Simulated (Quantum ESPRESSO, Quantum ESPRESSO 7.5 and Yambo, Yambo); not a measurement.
**How the form of the self-energy moves the gap of SnSeS (1T monolayer (Janus))**

Wanted: the gap of SnSeS (1T monolayer (Janus)) under several approximations, with cost.

Main program and level: Quantum ESPRESSO 7.5 and Yambo 5.3.0; PBE and many-body steps on it, plane waves.

## 1. The starting structure

The cell holds 3 atoms: 1 Sn, 1 S and 1 Se. Cell: a = 3.789 Å, b = 3.789 Å, c = 15.000 Å, α = 90.0°, β = 90.0°, γ = 120.0°. Vacuum lies along c.

Coordinates:

```cif
data_structure
_symmetry_space_group_name_H-M 'P 1'
_symmetry_Int_Tables_number 1
_cell_length_a 3.7895
_cell_length_b 3.7895
_cell_length_c 15.0000
_cell_angle_alpha 90.000
_cell_angle_beta 90.000
_cell_angle_gamma 120.000
_cell_volume 186.54
loop_
_atom_site_label
_atom_site_type_symbol
_atom_site_fract_x
_atom_site_fract_y
_atom_site_fract_z
_atom_site_occupancy
Sn1 Sn 0.00000 0.00000 0.50344 1
S2 S 0.33333 0.66667 0.60081 1
Se3 Se 0.66667 0.33333 0.39575 1
```

The structure was relaxed with PBE. The runs that relaxed it are not among those shown.

## 2. Empty states on the mesh, 6×6×1 mesh, 266 bands

This step: Quantum ESPRESSO 7.5; DFT, PBE, plane waves, norm-conserving pseudopotentials.

The sums over transitions need many empty states on a uniform mesh; this step solves for them.

The input, pw.in:

```
&control
  calculation = 'nscf'
  prefix = 'x'
  outdir = 'o'
  pseudo_dir = 'pseudo'
/
&system
  ibrav = 0
  nat = 3
  ntyp = 3
  ecutwfc = 78.0
  nbnd = 266
  force_symmorphic = .true.
/
&electrons
  conv_thr = 1e-9
  electron_maxstep = 80
  diago_full_acc = .true.
  diago_thr_init = 5e-6
/
ATOMIC_SPECIES
  Sn 118.71 Sn.upf
  S 32.06 S.upf
  Se 78.971 Se.upf
CELL_PARAMETERS angstrom
  3.7894679122 -0.0000000001 0.0000000000
  -1.8947339561 3.2817754788 0.0000000000
  0.0000000000 0.0000000000 15.0000000000
ATOMIC_POSITIONS crystal
  Sn 0.0000000000 0.0000000000 0.5034423739
  S 0.3333333333 0.6666666667 0.6008067971
  Se 0.6666666667 0.3333333333 0.3957508290
K_POINTS automatic
  6 6 1 0 0 0
```

The run is started by

```sh
> OMP_NUM_THREADS=1 mpirun -n 4 pw.x -nk 4 -in pw.in > pw.out
```

Output:

```text
Program PWSCF v.7.5 starts

     This program is part of the open-source Quantum ESPRESSO suite
     for quantum simulation of materials; please cite
         "P. Giannozzi et al., J. Phys.:Condens. Matter 21 395502 (2009);
         "P. Giannozzi et al., J. Phys.:Condens. Matter 29 465901 (2017);
         "P. Giannozzi et al., J. Chem. Phys. 152 154105 (2020);
     in publications or presentations arising from this work. More details at

     Atomic positions and unit cell read from directory:
     o/x.save/

     Message from routine setup:
[...]
k = 0.0000 0.3849 0.0000 ( 14642 PWs)   bands (ev):

[...]
26.3590  26.4147  26.7123  26.9117  27.0633  27.3695  27.5157  27.8408
     [... 22 further rows ...]
    67.4771  67.6476  67.7307  68.0597  68.1475  68.3082  68.5916  68.7189
    69.1611  69.4260

          k =-0.0000-0.5774 0.0000 ( 14660 PWs)   bands (ev):

     [... further k-points ...]

     highest occupied, lowest unoccupied level (ev):    -0.8328    0.1230

     XML data file, pseudopotentials, collected wavefunctions

=------------------------------------------------------------------------------=
   JOB DONE.
=------------------------------------------------------------------------------=
```

It took 100 s on 4 MPI ranks of Arm Neoverse V1, shared host; peak memory 1.6 GiB; 6.7 min of CPU time.

Numbers from this step:

```yaml
gap: 0.9559 eV
k_of_the_valence_top: 0, 0, 0
k_of_the_conduction_bottom: 0, -0.5, 0
least_direct_gap: 1.354 eV
k_points_computed: 7
lowest_point_of_the_top_converged_band_above_the_valence_top: 67.7717 eV
```

On this mesh the gap is 0.956 eV.

The density comes from a self-consistent run that is not shown.

## 3. Conversion and set-up

This step: Yambo 5.3.0; conversion and set-up on PBE, plane waves, norm-conserving pseudopotentials.

The states are converted to the many-body program's format and the q mesh is built.

The run is started by

```sh
> (cd o/x.save; p2y > p2y.log; mv SAVE ../..); yambo > setup.log
```

Output:

```text
 Yambo, version 5.3.0

 [02] CORE Variables Setup
 =========================

  [02.01] Unit cells
  ==================

  Cell kind             :  HCP
  Atoms in the cell     :  Sn  S  Se
  number of Sn atoms    :  1
  number of S  atoms    :  1
  number of Se atoms    :  1

  List of atomic masses
  Mass of Sn    :  118.7100
  Mass of S     :  32.06000
  Mass of Se    :  78.97100

  List of atomic coordinates    : [cc]
  Sn1       :   0.00000   0.00000  14.27052  order 1
  S1       : -0.35805E-09   4.1344       17.030      order 2
[...]
BZ  Q-points                                      :   36

 K/Q-points units:
 rlu = crystal or reduced units; cc = cartesian coordinates; iku = interal k-units

 Q [1]          [rlu]:  0.000000  0.000000  0.000000
 Q [2]          [rlu]:  0.47490E-17  0.16667       0.0000
 Q [3]          [rlu]:  0.94980E-17  0.33333       0.0000
 Q [4]          [rlu]: -0.14247E-16 -0.50000       0.0000
 Q [5]          [rlu]:  0.166667  0.166667  0.000000
 Q [6]          [rlu]:  0.166667  0.333333  0.000000
 Q [7]          [rlu]:  0.333333  0.333333  0.000000

  [03.01] X indexes
  =================

   [03.01.01] Sigma indexes
   ========================

 [06] Game Over & Game summary
```

## 4. G0W0, Godby-Needs plasmon pole

G0W0 replaces the xc potential by the self-energy, built once from these orbitals. Only a window of levels is corrected, while the sums run over the empty bands that the input names.

This step: G0W0 on PBE, plane waves, norm-conserving pseudopotentials.

The input, gw2.in:

```
HF_and_locXC
gw0
dyson
ppa
em1d
rim_cut
rim_w
RandQpts= 3000000
RandGvec= 100 RL
CUTGeo= "slab z"
RandGvecW= 9 RL
EXXRLvcs= 78 Ry
VXCRLvcs= 312 Ry
Chimod= "HARTREE"
% BndsRnXp
 1 | 133 |
%
NGsBlkXp= 9.5 Ry
% LongDrXp
 1 | 1 | 0 |
%
% GbndRnge
 1 | 133 |
%
DysSolver= "n"
ExtendOut
PPAPntXp= 27.21138 eV
% QPkrange
 1 | 1 | 17 | 20 |
 4 | 4 | 17 | 20 |
%
```

The run is started by

```sh
> OMP_NUM_THREADS=1 mpirun -n 4 yambo -F gw2.in -J gw2 -C gw2 > gw2.log
```

Output:

```text
 Yambo, version 5.3.0

 [02] CORE Variables Setup
 =========================

  [... cell, symmetries and grids as in the set-up ...]

  [02.05] Energies & Occupations
  ==============================

  [X] === General ===
  [X] Electronic Temperature                        :  0.000000  0.000000 [eV K]
  [X] Bosonic    Temperature                        :  0.000000  0.000000 [eV K]
  [X] Finite Temperature mode                       : no
  [X] El. density                                   :  0.19299E+24 [cm-3]
  [X] Fermi Level                                   : -0.832841 [eV]

  [X] === Gaps and Widths ===
  [X] Conduction Band Min                           :  0.955861 [eV]
  [X] Valence Band Max                              :  0.000000 [eV]
  [X] Filled Bands                                  :  18
  [X] Empty Bands                                   :   19  266
  [X] Direct Gap                                    :  1.353899 [eV]
  [X] Direct Gap localized at k                     :   4
  [X] Indirect Gap                                  :  0.955861 [eV]
  [X] Indirect Gap between kpts                     :   1   4
  [X] Last valence band width                       :  0.768594 [eV]
  [X] 1st conduction band width                     :  1.298304 [eV]

 [03] Transferred momenta grid and indexing
 ==========================================

 IBZ Q-points                                      :   7
 BZ  Q-points                                      :   36

 K/Q-points units:
 rlu = crystal or reduced units; cc = cartesian coordinates; iku = interal k-units

 Q [1]          [rlu]:  0.000000  0.000000  0.000000
 Q [2]          [rlu]:  0.47490E-17  0.16667       0.0000
 Q [3]          [rlu]:  0.94980E-17  0.33333       0.0000
 Q [4]          [rlu]: -0.14247E-16 -0.50000       0.0000
 Q [5]          [rlu]:  0.166667  0.166667  0.000000
 Q [6]          [rlu]:  0.166667  0.333333  0.000000
 Q [7]          [rlu]:  0.333333  0.333333  0.000000

 [04] Coloumb potential Random Integration (RIM)
 ===============================================

 Performing RIM of v_slab

  [04.01] RIM initialization
  ==========================

  * Diagonal components only detected *

  8 x (sBL volume)        :  0.043788 [a.u.]
  sBZ random points       :  3000000
  Points outside the sBZ  :  24001124
  RL volume               :  0.197045 [a.u.]
  Integrated volume       :  0.197035 [a.u.]

  [04.02] RIM integrals
  =====================

  Gamma point sphere radius             :  0.039648 [a.u.]
  Points outside the sphere             :  2398760
  [Int_sBZ(q=0) 1/q^2]*(Vol_sBZ)^(-1/3) =:  7.501584
                                 should be <:  7.795600

  Summary of Coulomb integrals for non-metallic bands |Q|[au] RIM/Bare

  Q [1] 0.100000E-4 0.962284 * Q [2] 0.168858 1.002943
  Q [5] 0.292470 1.025942 * Q [3] 0.337715 1.024230
  Q [6] 0.446755 1.017703 * Q [4] 0.506573 1.014875
  Q [7] 0.584940 1.011225
  Non-periodic chartesian directions : none
  Optical renormalization            :  28.34589 [au]
  Polarizability dimension           : length

 [05] Coloumb potential CutOffslab
 =================================

 Cut directionsZ
 Slab Cutoff:Z
 Symmetry test passed : yes

 [06] Dipoles
 ============

  [06.01] Setup: observables and procedures
  =========================================

  [WARNING] [x,Vnl] slows the Dipoles computation. To neglect it rename the ns.kb_pp file

 [07] Dynamic Dielectric Matrix (PPA)
 ====================================

 [WR./gw2//ndb.pp]---------------------------------------------------------------
  Brillouin Zone Q/K grids (IBZ/BZ)                :    7   36    7   36
  RL vectors                                       :  17509 [WF]
  Coulomb cutoff potential                         : slab z
  Electronic Temperature                           :  0.000000 [K]
  Bosonic    Temperature                           :  0.000000 [K]
  PPA    diel. fun.  energies                      : Perdew, Burke & Ernzerhof(X)+Perdew, Burke & Ernzerhof(C)
[...]
X poles                                          :  100.0000 [o/o]
  RL vectors in the sum                            :  17509
  [r,Vnl] included                                 : yes
  Field direction                                  :  0.707107E-5  0.707107E-5   0.00000
  BZ energy Double Grid                            : no
  BZ energy DbGd points                            : 0
  BZ Q point size factor                           : -1.000000
  X Optical Averaged directions                    : none

 [08] Local Exchange-Correlation + Non-Local Fock
 ================================================

 [VXC] Plane waves :  116949
 [EXS] Plane waves :  14509

 QP @ state[ 1 ] K range:  1  1
 QP @ state[ 1 ] b range:  17  20
 QP @ state[ 2 ] K range:   4   4
 QP @ state[ 2 ] b range:  17  20

 [xc] Functional : Perdew, Burke & Ernzerhof(X)+Perdew, Burke & Ernzerhof(C)
 [xc] LIBXC used to calculate xc functional
  PP Number of Atomic Species                      :  3
  NLCC RL compoments                               :  116949
  PP Number of Atomic Species                      :  3
  NLCC RL compoments                               :  116949

 [xc] E_xc :  -22.20046 [Ha]
      E_xc :  -44.40091 [Ry]

  Local XC kind (lXC) : Perdew, Burke & Ernzerhof(X)+Perdew, Burke & Ernzerhof(C)
  Non-Local XC kind (nlXC) : Hartree-Fock

  Corrections @ K [1] :  [eV]
 <17|nlXC|17> = -16.88432  0.10486E-17 <17|lXC|17> = -13.82535 -0.29503E-17
 <18|nlXC|18> = -16.88432  0.23737E-18 <18|lXC|18> = -13.82535  0.37763E-15
 <19|nlXC|19> = -9.578030 -0.35762E-17 <19|lXC|19> = -12.33337  0.000000
 <20|nlXC|20> = -7.320643  0.14243E-17 <20|lXC|20> = -10.80428  0.000000

  Corrections @ K [4] :  [eV]
 <17|nlXC|17> = -16.06916 -0.11247E-16 <17|lXC|17> = -12.81633  0.000000
 <18|nlXC|18> = -16.36784  0.23617E-17 <18|lXC|18> = -13.42518 -0.14161E-15
 <19|nlXC|19> = -9.279658  0.28487E-17 <19|lXC|19> = -12.02853  0.94408E-16
 <20|nlXC|20> = -6.854845 -0.16430E-17 <20|lXC|20> = -10.56561  0.12391E-15

 [09] Dyson equation: Newton solver
 ==================================

  [09.01] RIM-W interpolation
  ===========================

  [WARNING] RIM-W works only for 2D semiconductors with slab cutoff
  Found compatible q grid: 2D
  q_min[ 1 ]:  0.16667      0.97091E-11   0.0000     [rlu]
   0.166667  0.083333  0.000000 [iku]
  q_min[ 2 ]:  0.47490E-17  0.16667       0.0000     [rlu]
   0.50786E-11  0.16667       0.0000     [iku]
  G-vectors :   9
  G-vectors loaded:   63
  Number of interpolated frequencies:  2

  Evaluating coefficients q = 0
  Evaluating coefficients q = 0

  [09.02] RIM-W integrals
  =======================

  8 x (sBL volume)        :  0.043788 [a.u.]
  sBZ random points       :  3000000
  Points outside the sBZ  :  24001124
  RL volume               :  0.197045 [a.u.]
  Integrated volume       :  0.197035 [a.u.]

  [09.03] RIM integrals
  =====================

  Comparison between head Wc = W - v averages: < Wc > [au] RIM-W/RIM

   < -Wc [Q = 1] > 0.317186E-1 0.354965E-4 * < -Wc [Q = 2] > 0.005296 0.005124
   < -Wc [Q = 3] > 0.101528E-2 0.996835E-3 * < -Wc [Q = 4] > 0.351472E-3 0.347612E-3
   < -Wc [Q = 5] > 0.001468 0.001438 * < -Wc [Q = 6] > 0.498621E-3 0.493735E-3
   < -Wc [Q = 7] > 0.242613E-3 0.241377E-3

  Comparison between head Wc = W - v averages: < Wc > [au] RIM-W/RIM

   < -Wc [G = 1,G`=0] > 0.317186E-1 0.354965E-4 * < -Wc [G = 2,G`=0] >-0.001832 0.000000
   < -Wc [G = 3,G`=0] >-0.001832 0.000000 * < -Wc [G = 4,G`=0] >-0.957400E-5  0.00000
   < -Wc [G = 5,G`=0] >-0.955669E-5  0.00000 * < -Wc [G = 6,G`=0] > 0.143757E-3  0.00000
   < -Wc [G = 7,G`=0] > 0.143739E-3  0.00000 * < -Wc [G = 8,G`=0] >-0.256321E-4  0.00000
   < -Wc [G = 9,G`=0] >-0.256308E-4  0.00000

 [10] G0W0 (W PPA)
 =================

 [  GW  ] Bands range     :    1  133
 [GW/PPA] G damping       :  0.100000 [eV]

 QP @ state[ 1 ] K range:  1  1
 QP @ state[ 1 ] b range:  17  20
 QP @ state[ 2 ] K range:   4   4
 QP @ state[ 2 ] b range:  17  20

  Sc/G bands                                       :    1  133
  Sc/G damping                                     :  0.100000 ev
  Sc bands terminator                              : no
  Sx RL components                                 :  14509

  QP @ state[ 1 ] K range                          :  1  1
  QP @ state[ 1 ] b range                          :  17  20
  QP @ state[ 2 ] K range                          :   4   4
  QP @ state[ 2 ] b range                          :  17  20
  GF energies kind                                 : Perdew, Burke & Ernzerhof(X)+Perdew, Burke & Ernzerhof(C)
  GF WF`s kind                                     : Perdew, Burke & Ernzerhof(X)+Perdew, Burke & Ernzerhof(C)
  Xs energies kind                                 : Perdew, Burke & Ernzerhof(X)+Perdew, Burke & Ernzerhof(C)
  Xs WF`s kind                                     : Perdew, Burke & Ernzerhof(X)+Perdew, Burke & Ernzerhof(C)

 [14] Game Over & Game summary
```

This step gave:

* G0W0 gap on the points computed: 2.477 eV
* starting gap on the mesh: 0.9559 eV
* k of the valence top: 0, 0, 0
* k of the conduction bottom: 0, -0.5, 0
* least direct G0W0 gap on the computed points: 2.711 eV
* Z at the valence top: 0.7585
* Z at the conduction bottom: 0.7702

The gap on the mesh goes from 0.96 eV to 2.48 eV, a correction of +1.52 eV.

(Continued in part 2 of 2.)

[Paths, hosts, dates, memory and timing lines, banners, echoed tables and standing remarks are left out of the program output.]

[Logs are printed without paths, hosts, clocks, repeated set-up lines and the standing remarks that a program may print on its own settings, such as how far it seeks lower states.]

[Runs of the session that timed out or met a known fault of the program may be left out.]

[Hosts, paths, dates, database ids (printed as entryN), source tags and the programs' standing remarks are cut or masked in the printed files.]
